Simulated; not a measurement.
# Simulated STM of Ir(110)-(1x2)-Gd surface alloy, part 2 of 3

What would an STM show on Ir(110)-(1x2)-Gd surface alloy at several biases?

Plane-wave DFT, PBE-D3(BJ), built-in PAW (the session's first sound run).

So far, work function, upper face (eV): step 2 (relaxation) 3.00.

### Step 3. Band densities for the images

This step: plane-wave DFT, PBE-D3(BJ), built-in PAW; Tersoff-Hamann images.

In the Tersoff-Hamann model the current follows the density of the states between the Fermi level and the bias, at the tip's place. That density is a faint tail, so the mesh is dense, empty bands are added and converged tightly, and narrow windows give the spectrum.

input.yaml reads:

```yaml
crystal:
  lattice:
    - [7.68, 0.0, 0.0]
    - [0.0, 2.7152900398, 0.0]
    - [0.0, 0.0, 23.6105800795]
  atoms:
    - { symbol: Ir, position: [0.0, 0.0, 0.3600080969] }
    - { symbol: Ir, position: [0.5, 0.0, 0.3600080969] }
    - { symbol: Ir, position: [0.25, 0.5, 0.4175096498] }
    - { symbol: Ir, position: [0.75, 0.5, 0.4175096498] }
    - { symbol: Ir, position: [0.0, 0.0, 0.4698764] }
    - { symbol: Ir, position: [0.5, 0.0, 0.475540417] }
    - { symbol: Ir, position: [0.2482117395, 0.5, 0.5344762873] }
    - { symbol: Ir, position: [0.7517882605, 0.5, 0.5344762873] }
    - { symbol: Ir, position: [0.0, 0.0, 0.5842938929] }
    - { symbol: Gd, position: [0.5, 0.0, 0.6029966736], spin: 7.0 }
magnetization:
  spin_polarized: true
kpoints:
  mp_grid: { grid: [8, 22, 1] }
hamiltonian:
  xc: pbe
  dispersion: d3bj
scf:
  occupations: { method: fermi_dirac, width: 0.05 }
  convergence: { dr2_threshold: 1.0e-09 }
  n_extra_bands: 22
efield:
  axis: 3
  dipole_correction: true
  ramp_position: 0.97
  ramp_width: 0.06
output:
  band_densities:
    - { e_range: [-0.1, 0] }
    - { e_range: [-0.5, 0] }
    - { e_range: [-1.0, 0] }
    - { e_range: [0, 0.1] }
    - { e_range: [0, 0.5] }
    - { e_range: [0, 1.0] }
    - { e_range: [-2.0, -1.8] }
    - { e_range: [-1.8, -1.6] }
    - { e_range: [-1.6, -1.4] }
    - { e_range: [-1.4, -1.2] }
    - { e_range: [-1.2, -1.0] }
    - { e_range: [-1.0, -0.8] }
    - { e_range: [-0.8, -0.6] }
    - { e_range: [-0.6, -0.4] }
    - { e_range: [-0.4, -0.2] }
    - { e_range: [-0.2, 0.0] }
    - { e_range: [0.0, 0.2] }
    - { e_range: [0.2, 0.4] }
    - { e_range: [0.4, 0.6] }
    - { e_range: [0.6, 0.8] }
    - { e_range: [0.8, 1.0] }
    - { e_range: [1.0, 1.2] }
    - { e_range: [1.2, 1.4] }
    - { e_range: [1.4, 1.6] }
    - { e_range: [1.6, 1.8] }
    - { e_range: [1.8, 2.0] }
  band_residual_tolerance: 0.0001
  dos: { projected: true, e_range: [-5, 4] }
  write_potential: true
  write_density: true
  volumetric_format: npy
```

Launch:

```bash
> dft run input.yaml --threads 4 --pin off --max-ram 6144MiB --backend cpu --events-out ev --progress --plain --runs-dir out
```

Numbers of over 12 decimals in the logs are rounded to 6 here.

What it wrote:

```text
Gd: projections on atomic orbitals take those of the free atom [Kr 4d10] 4f7 5s2 5p6 5d1 6s2, of charge +0.00 (hamiltonian.pseudopotentials.projection_atoms); the dataset's partial waves leave at most 2.5e-4 of an orbital's norm unspanned inside its sphere
[...]
Crystal: 10 atoms, lattice volume = 492.362 Å³
Basis set: ecut = 420 eV, 9687 PW (Γ)
Bands: 108, of which v1, the nominal top of the filled ones, is band 86 counted from 1 (85 counted from 0)
Symmetry: 4 space group operations
k-points: 60 of 176
[...]
Starting moments: Σ|m| = 7 μB on 1 of 10 sites
[...]
SCF iter   1: F=—  HF=-116752.496148 eV  |F-HF|=—  |Δ(HF+E_count)|=         —  Δρ=1.83e-2 (↑1.66e-2 ↓1.83e-2)  dr2=2.95e1  dr2_m=9.31e-2  M=6.992 μB ∫|m|=7.116 μB  β_m=1.00  ethr=3.10e-3  p=-0.000 e·Å  D=-7.65e-7 V/Å  ΔV_dip=0.00 eV  dr2_dipole=2.69e0  V_vac-E_F(+/−)=6.76/6.76 eV  ⟨swp⟩=8.6  Hψ=57918  notcnv=0  defer=100
[...]
SCF iter  20: F=-116749.105547 eV  HF=-116749.105547 eV  |F-HF|=2.91e-11  |Δ(HF+E_count)|=  1.31e-10  Δρ=1.80e-7 (↑1.36e-7 ↓1.80e-7)  dr2=1.65e-10  dr2_m=9.73e-11  M=6.635 μB ∫|m|=7.796 μB  ethr=1.00e-12  p=0.227 e·Å  D=8.35e-2 V/Å  ΔV_dip=-1.97 eV  dr2_dipole=1.13e-11  V_vac-E_F(+/−)=2.97/4.94 eV  ⟨swp⟩=16.9  Hψ=57573  notcnv=0
SCF 1 converged in 20 iterations: F = -116749.105547 eV  dr2 = 1.65e-10
[...]
WARN: The input density's exchange-correlation potential varies sharply where the density is thin. Do not read a vacuum level from v_tot or v_xc, or from such a field of the output density. On a cell that repeats whose density bears no net charge and no dipole along the vacuum's axis use v_es (v_loc + v_h of the components); under efield.dipole_correction with no amplitude use v_es + v_field, which holds any external [...]
NSCF: frozen V_eff on 42 k-points
efield: sawtooth ramp at fractional position 0.9700 (kept from the solve that this one continues, or follows in the run), width 0.0600; the density the first Hamiltonian is built on has a dipole p = 0.227 e·Å; the dipole correction subtracts the counter field D = 8.35e-2 V/Å, which shifts the + side's vacuum level by -1.97 eV against the − side's; the planar-averaged density in the ramp window peaks in size at 2.6e-6 e/Å³
SCF converged after 20 iterations
Magnetization: 6.6350 μB (88.8175 up, 82.1825 down)
Absolute magnetization: 7.7963 μB (∫|ρ↑−ρ↓|, with the PAW one-centre terms)
[...]
Per-site moments (μB) at R_I (Å): [(-0.00818685, 1.070047), (-0.165844, 1.120057), (-0.025358, 1.095908), (-0.025358, 1.095908), (-0.022945, 1.070047), (-0.087474, 1.120057), (-0.048243, 1.080447), (-0.048243, 1.080447), (-0.045633, 1.080447), (6.950067, 1.120057)]
Free energy (F): -116749.105547 eV
[...]
Internal energy: -116749.005129 eV  (E = F + TS)
E sigma→0 (E₀):  -116749.055338 eV
Entropy (-TS):   -0.100419 eV (-10.042 meV/atom)
Fermi energy:    4.736779 eV
Dipole field:    D = 0.083471 V/Å  (p = 0.227121 e·Å, saw-weighted, corrected)
Work function:   Φ+ = 2.9714 eV   Φ− = 4.9422 eV
[...]
--- Band table (eV; the first three rows and the last of 120) ---
  k-point 0 ↑: bands = [... 82 lower, 3.5722, 3.7374, 3.8853, 3.9097, 4.0521, 4.2609, 4.5287, 4.5937, ... 18 higher]
  k-point 1 ↑: bands = [... 82 lower, 3.6334, 3.7468, 3.8584, 3.9588, 4.0681, 4.3134, 4.3912, 4.6086, ... 18 higher]
  k-point 2 ↑: bands = [... 82 lower, 3.6860, 3.7964, 3.7994, 3.8523, 4.0895, 4.1774, 4.4622, 4.5143, ... 18 higher]
  k-point 59 ↓: bands = [... 82 lower, 5.5778, 5.6204, 5.7569, 5.7700, 5.8617, 5.8952, 5.9342, 5.9787, ... 18 higher]
--- Band densities, each state counted as filled ---
  window                                       electrons  max residual (eV)  cut levels
  e_range: [-0.1, 0]                 0.443182 + 0.505682             1.5e-6           0
  e_range: [-0.5, 0]                 3.119318 + 3.306818             2.4e-6           0
  e_range: [-1, 0]                   6.386364 + 6.494318             2.4e-6           0
  e_range: [0, 0.1]                  0.630682 + 0.761364             3.8e-6           0
  e_range: [0, 0.5]                  3.363636 + 3.227273             2.0e-5           0
  e_range: [0, 1]                    6.863636 + 8.528409             3.5e-5           0
  e_range: [-2, -1.8]                1.460227 + 1.437500             1.8e-6           0
  e_range: [-1.8, -1.6]              1.255682 + 1.312500             1.8e-6           0
  e_range: [-1.6, -1.4]              0.778409 + 0.750000             1.3e-6           0
  e_range: [-1.4, -1.2]              1.414773 + 1.397727             1.6e-6           0
  e_range: [-1.2, -1]                1.215909 + 1.352273             1.6e-6           0
  e_range: [-1, -0.8]                1.687500 + 1.420455             1.4e-6           0
  e_range: [-0.8, -0.6]              1.096591 + 1.284091             1.5e-6           0
  e_range: [-0.6, -0.4]              1.085227 + 1.187500             1.4e-6           0
  e_range: [-0.4, -0.2]              1.409091 + 1.505682             2.4e-6           0
  e_range: [-0.2, 0]                 1.107955 + 1.096591             1.6e-6           0
  e_range: [0, 0.2]                  1.579545 + 1.215909             4.2e-6           0
  e_range: [0.2, 0.4]                0.931818 + 1.215909             1.4e-5           0
  e_range: [0.4, 0.6]                1.443182 + 1.761364             4.4e-5           0
  e_range: [0.6, 0.8]                1.517045 + 2.011364             3.3e-5           0
  e_range: [0.8, 1]                  1.392045 + 2.323864             3.5e-5           0
  e_range: [1, 1.2]                  1.017045 + 4.000000             2.9e-5           0
  e_range: [1.2, 1.4]                0.556818 + 1.607955             3.1e-5           0
  e_range: [1.4, 1.6]                0.659091 + 0.721591             2.0e-5           0
  e_range: [1.6, 1.8]                0.465909 + 0.715909             2.4e-5           0
  e_range: [1.8, 2]                  0.585227 + 0.573864             9.8e-6           0
```

The job ended after 7.4 min (4 threads of Intel Xeon Platinum 8488C (Sapphire Rapids), shared host; peak memory 4.1 GiB; 29 min of CPU time).

The column dr2 measures how far the density is from self-consistency, as an energy; F and HF (Harris–Foulkes) agree once it is small.

Numbers from this step:

```yaml
energy_at_zero_smearing: -116749.0553 eV
total_moment: 6.635 μB
work_function_upper_face: 2.971 eV
work_function_lower_face: 4.942 eV
dipole_along_the_normal: 0.2271 e·Å
decay_constant_at_minus_0p1_v: 0.8811 Å⁻¹
decay_constant_at_minus_0p5_v: 0.9050 Å⁻¹
decay_constant_at_minus_1_v: 0.9187 Å⁻¹
decay_constant_at_plus_0p1_v: 0.8372 Å⁻¹
decay_constant_at_plus_0p5_v: 0.8043 Å⁻¹
decay_constant_at_plus_1_v: 0.7634 Å⁻¹
step_between_the_vacuum_levels: -1.971 eV
```

Tip height over the top atom over a1 and a2. Constant current at the density 1.379e-04 e/Å^3, sample bias +0.1 V.

Ten even steps from '0' (2.89 Å) to '9' (3.18 Å):
```
222110012456888865421001122
221110012457888875421001112
221110012457888875421001112
211100012457899875421000111
111100012467899876421000111
111000012467899876421000011
111000012467999976421000011
111000012468999986421000011
111000012468999986421000011
111000012468999986421000011
111000012468999986421000011
111000012468999986421000011
111000012467999976421000011
111000012467899876421000011
111100012467899876421000111
211100012457899875421000111
221110012457888875421001112
221110012457888875421001112
222110012456888865421001122
222110012456788765421001122
```
Columns: a1 from 0 to 0.963; rows upwards: a2 from 0 to 0.95.

Tip height over the top atom over a1 and a2. Constant current at the density 1.159e-05 e/Å^3, sample bias +0.1 V.

Ten even steps from '0' (4.42 Å) to '9' (4.60 Å):
```
000001234678999987643210000
000001234678999987643210000
000001234678999987643210000
000001234678999987643210000
000001234678999987643210000
000001234678999987643210000
000001234678999987643210000
000001234678999987643210000
000001234678999987643210000
000001234678999987643210000
000001234678999987643210000
000001234678999987643210000
000001234678999987643210000
000001234678999987643210000
000001234678999987643210000
000001234678999987643210000
000001234678999987643210000
000001234678999987643210000
000001234678999987643210000
000001234678999987643210000
```
Columns: a1 from 0 to 0.963; rows upwards: a2 from 0 to 0.95.

Tip height over the top atom over a1 and a2. Constant current at the density 5.098e-04 e/Å^3, sample bias +1 V, tip polarisation 0.4 along the up spin.

Ten even steps from '_' (3.23 Å) to '@' (4.95 Å):
```
______..--==++**##%%@@@@@@@@@@@@@@@@%%##**++==--..____
______..--==++**##%%@@@@@@@@@@@@@@@@%%##**++==--..____
______..--==++**##%%@@@@@@@@@@@@@@@@%%##**++==--..____
______..--==++**##%%@@@@@@@@@@@@@@@@%%##**++==--..____
______..--==++**##%%@@@@@@@@@@@@@@@@%%##**++==--..____
______..--==++**##%%@@@@@@@@@@@@@@@@%%##**++==--..____
______..--==++**##%%@@@@@@@@@@@@@@@@%%##**++==--..____
______..--==++**##%%@@@@@@@@@@@@@@@@%%##**++==--..____
______..--==++**##%%@@@@@@@@@@@@@@@@%%##**++==--..____
______..--==++**##%%@@@@@@@@@@@@@@@@%%##**++==--..____
______..--==++**##%%@@@@@@@@@@@@@@@@%%##**++==--..____
______..--==++**##%%@@@@@@@@@@@@@@@@%%##**++==--..____
______..--==++**##%%@@@@@@@@@@@@@@@@%%##**++==--..____
______..--==++**##%%@@@@@@@@@@@@@@@@%%##**++==--..____
______..--==++**##%%@@@@@@@@@@@@@@@@%%##**++==--..____
______..--==++**##%%@@@@@@@@@@@@@@@@%%##**++==--..____
______..--==++**##%%@@@@@@@@@@@@@@@@%%##**++==--..____
______..--==++**##%%@@@@@@@@@@@@@@@@%%##**++==--..____
______..--==++**##%%@@@@@@@@@@@@@@@@%%##**++==--..____
______..--==++**##%%@@@@@@@@@@@@@@@@%%##**++==--..____
```
Columns: a1 from 0 to 0.963; rows upwards: a2 from 0 to 0.95.

Tip height over the top atom over a1 and a2. Constant current at the density 5.102e-06 e/Å^3, sample bias -0.1 V, tip polarisation 0.4 along the up spin.

Ten even steps from '0' (3.83 Å) to '9' (4.84 Å):
```
000123467889999998876432100
000123467889999998876432100
000123467889999998876432100
000123467889999998876432100
000123467889999998876432100
000123467889999998876432100
000123467889999998876432100
000123467889999998876432100
000123467889999998876432100
000123467889999998876432100
000123467889999998876432100
000123467889999998876432100
000123467889999998876432100
000123467889999998876432100
000123467889999998876432100
000123467889999998876432100
000123467889999998876432100
000123467889999998876432100
000123467889999998876432100
000123467889999998876432100
```
Columns: a1 from 0 to 0.963; rows upwards: a2 from 0 to 0.95.

Density over a1 and a2. Constant height 4.5 Å over the top atom, sample bias +0.1 V, tip polarisation 0.4 along the up spin.

Ten even steps from '0' (1.03 × 1e-5 e/Å³) to '9' (1.57 × 1e-5 e/Å³):
```
000001234578999987543210000
000001234578999987543210000
000001234578999987543210000
000001234578999987543210000
000001234578999987543210000
000001234578999987543210000
000001234578999987543210000
000001234578999987543210000
000001234578999987543210000
000001234578999987543210000
000001234578999987543210000
000001234578999987543210000
000001234578999987543210000
000001234578999987543210000
000001234578999987543210000
000001234578999987543210000
000001234578999987543210000
000001234578999987543210000
000001234578999987543210000
000001234578999987543210000
```
Columns: a1 from 0 to 0.963; rows upwards: a2 from 0 to 0.95.

Local density of states 4 A over the top atom against energy, zero at the Fermi level; values in e/(Å³ eV):

| energy (eV) | mean over the cell | over Gd (atom 10) | over Ir (atom 9) |
| --- | --- | --- | --- |
| -1.90 | 1.5e-5 | 2.0e-5 | 1.2e-5 |
| -1.70 | 2.6e-5 | 3.6e-5 | 2.0e-5 |
| -1.50 | 1.5e-5 | 2.5e-5 | 7.1e-6 |
| -1.30 | 2.3e-5 | 2.2e-5 | 2.4e-5 |
| -1.10 | 4.6e-5 | 3.0e-5 | 5.8e-5 |
| -0.90 | 8.5e-5 | 8.9e-5 | 8.8e-5 |
| -0.70 | 7.8e-5 | 9.5e-5 | 6.9e-5 |
| -0.50 | 6.1e-5 | 7.9e-5 | 5.1e-5 |
| -0.30 | 7.8e-5 | 1.3e-4 | 4.1e-5 |
| -0.10 | 1.3e-4 | 2.3e-4 | 4.9e-5 |
| -0.05 | 1.1e-4 | 2.1e-4 | 4.4e-5 |
| 0.05 | 2.7e-4 | 3.3e-4 | 2.4e-4 |
| 0.10 | 2.7e-4 | 3.7e-4 | 1.9e-4 |
| 0.30 | 3.1e-4 | 5.6e-4 | 1.5e-4 |
| 0.50 | 0.00103 | 0.00226 | 2.1e-4 |
| 0.70 | 0.00168 | 0.00396 | 2.0e-4 |
| 0.90 | 0.00158 | 0.00375 | 1.7e-4 |
| 1.10 | 0.00135 | 0.00300 | 1.9e-4 |
| 1.30 | 0.00133 | 0.00292 | 2.3e-4 |
| 1.50 | 0.00119 | 0.00245 | 2.6e-4 |
| 1.70 | 9.9e-4 | 0.00181 | 3.0e-4 |
| 1.90 | 9.0e-4 | 8.7e-4 | 6.0e-4 |

Spin polarisation of the vacuum states at 4 A against energy, zero at the Fermi level:

| energy (eV) | mean over the cell | over Gd (atom 10) | over Ir (atom 9) |
| --- | --- | --- | --- |
| -1.90 | 0.139 | 0.202 | 0.0319 |
| -1.70 | 0.124 | 0.154 | 0.0596 |
| -1.50 | -0.147 | -0.137 | -0.203 |
| -1.30 | 0.00823 | 0.121 | -0.0936 |
| -1.10 | 0.147 | 0.260 | 0.0849 |
| -0.90 | 0.280 | 0.449 | 0.117 |
| -0.70 | 0.0436 | 0.139 | -0.0973 |
| -0.50 | 0.464 | 0.585 | 0.314 |
| -0.30 | 0.258 | 0.327 | 0.153 |
| -0.10 | -0.0233 | 0.171 | -0.522 |
| -0.05 | 0.312 | 0.555 | -0.272 |
| 0.05 | 0.187 | 0.334 | 0.0400 |
| 0.10 | 0.407 | 0.570 | 0.160 |
| 0.30 | 0.393 | 0.538 | -0.0352 |
| 0.50 | 0.642 | 0.736 | 0.0875 |
| 0.70 | 0.640 | 0.678 | 0.301 |
| 0.90 | -0.118 | -0.0927 | -0.425 |
| 1.10 | -0.747 | -0.760 | -0.658 |
| 1.30 | -0.769 | -0.814 | -0.503 |
| 1.50 | -0.685 | -0.828 | -0.244 |
| 1.70 | -0.457 | -0.642 | -0.0741 |
| 1.90 | -0.0536 | -0.540 | 0.164 |

States from -1 to 0 eV. Table of planar mean of the window's density by height over the top atom:

| height over the top atom (Å) | planar mean of the window's density (e/Å³) |
| --- | --- |
| 1.50 | 0.00643 |
| 1.75 | 0.00431 |
| 2.00 | 0.00287 |
| 2.25 | 0.00190 |
| 2.50 | 0.00124 |
| 2.75 | 8.1e-4 |
| 3.00 | 5.2e-4 |
| 3.25 | 3.3e-4 |
| 3.50 | 2.1e-4 |
| 3.75 | 1.4e-4 |
| 4.00 | 8.6e-5 |
| 4.25 | 5.4e-5 |
| 4.50 | 3.4e-5 |
| 4.75 | 2.1e-5 |
| 5.00 | 1.3e-5 |
| 5.25 | 8.2e-6 |
| 5.50 | 5.0e-6 |
| 5.75 | 3.1e-6 |
| 6.00 | 1.9e-6 |
| 6.25 | 1.2e-6 |
| 6.50 | 7.3e-7 |
| 6.75 | 4.5e-7 |
| 7.00 | 2.7e-7 |
| 7.25 | 1.7e-7 |

Projected DOS per atom over height of the atomic layer and energy from the Fermi level. Layers: Ir2 Ir2 Ir2 Ir2 GdIr from below.

Ten even steps from '_' (0.2 states/eV) to '@' (5.7 states/eV), each cell a mean:
```
________..
________..
________..
________..
________..
________::
__......@@
::::::..**
::......--
::........
::........
::....::..
::......::
::........
--......::
::........
::....::..
::::::::..
::....::..
..::..::@@
..::....**
..........
```
Columns: height of the atomic layer (Å) from 8.5 to 14.0 (not evenly spaced); rows upwards: energy from the Fermi level (eV) from -4.97 to 3.78.

Site moment by atom:

| atom | site moment (μB) |
| --- | --- |
| Ir1 | -0.01 |
| Ir2 | -0.17 |
| Ir3 | -0.03 |
| Ir4 | -0.03 |
| Ir5 | -0.02 |
| Ir6 | -0.09 |
| Ir7 | -0.05 |
| Ir8 | -0.05 |
| Ir9 | -0.05 |
| Gd10 | 6.95 |

Spin density in the ca plane at fractional y = 0.000, with atoms of Ir and Gd within 0.2 Å of it.

Values in units of 1e0 e/Å³, 11 rows by 16 columns, each cell a mean:
```
 0.0  0.0  0.0  0.0  0.0  0.0  0.0  0.0  0.0  0.0  0.0  0.0  0.0  0.0  0.0  0.0
 0.0  0.0  0.0  0.0  0.0  0.0  0.0  0.0  0.0  0.0  0.0  0.0  0.0  0.0  0.0  0.0
 0.0  0.0  0.0  0.0  0.0  0.0  0.0  0.0  0.0  0.0  0.0  0.0  0.0  0.0  0.0  0.0
 0.0  0.0  0.0  0.0  0.0  0.0  0.0  0.0  0.0  0.0  0.0  0.0  0.0  0.0  0.0  0.0
 0.0  0.0  0.0  0.0  0.0  0.0  0.0  0.2  2.5  0.1  0.0  0.0  0.0  0.0  0.0  0.0
 0.0 -0.1 -0.1 -0.1  0.0  0.0  0.0  0.6  8.4  0.3  0.0  0.0  0.0  0.0  0.0  0.0
 0.0  0.0  0.0  0.0  0.0  0.0  0.0  0.1  0.9  0.0  0.0  0.0  0.0  0.0  0.0  0.0
 0.0  0.0  0.0  0.0  0.0  0.0  0.0  0.0  0.0  0.0  0.0  0.0  0.0  0.0  0.0  0.0
 0.0  0.0  0.0  0.0  0.0  0.0  0.0  0.0  0.0  0.0  0.0  0.0  0.0  0.0  0.0  0.0
 0.0  0.0  0.0  0.0  0.0  0.0  0.0  0.0  0.0  0.0  0.0  0.0  0.0  0.0  0.0  0.0
 0.0  0.0  0.0  0.0  0.0  0.0  0.0  0.0  0.0  0.0  0.0  0.0  0.0  0.0  0.0  0.0
```
Columns run along c (16.0 Å, from fractional 0.25 to 0.93 of the cell), rows up along a (7.7 Å). Atoms in or near the plane, at fractional coordinates: Ir at (0.36, 0.00), Ir at (0.36, 0.50), Ir at (0.47, 0.00), Ir at (0.48, 0.50), Ir at (0.58, 0.00), Gd at (0.60, 0.50).

Band density in the ca plane at fractional y = 0.000, with atoms of Ir and Gd within 0.2 Å of it.

Ten steps, logarithmic in the rise over the least value, from '0' (0.000 Å⁻³) to '9' (0.080 Å⁻³), each cell a mean:
```
00134677862256665214787753100000000000000000
00124666751135653103666753100000000000000000
00123444320013432101234543100000000000000000
00012221111101111111012322100000000000000000
00011111112210001111111111100000000000000000
00011211112110001112111111000000000000000000
00123331001111111111111111100000000000000000
01235554320122442111122321110000000000000000
12356777763134664322124542111000000000000000
12467988985267777643335653211000000000000000
12468999995268778643346653211000000000000000
12357888974145665532224542111000000000000000
01345666641123553211123432110000000000000000
01234442100111221101112211100000000000000000
00112221012110011111111111000000000000000000
00011111122210001122111111100000000000000000
00011111112110111111111221100000000000000000
00012332210112321100113432100000000000000000
00124565531024543102555653100000000000000000
00134777862146654214786753100000000000000000
00134677751256765313687642100000000000000000
```
Columns run along c (16.0 Å, from fractional 0.25 to 0.93 of the cell), rows up along a (7.7 Å). Atoms in or near the plane, at fractional coordinates: Ir at (0.36, 0.00), Ir at (0.36, 0.50), Ir at (0.47, 0.00), Ir at (0.48, 0.50), Ir at (0.58, 0.00), Gd at (0.60, 0.50).

(Part 2 of 3 ends here.)

[Logs are printed without paths, hosts, clocks, repeated set-up lines and the standing remarks that a program may print on its own settings, such as how far it seeks lower states.]

[Hosts, paths, dates, database ids (printed as entryN), source tags and the programs' standing remarks are cut or masked in the printed files.]
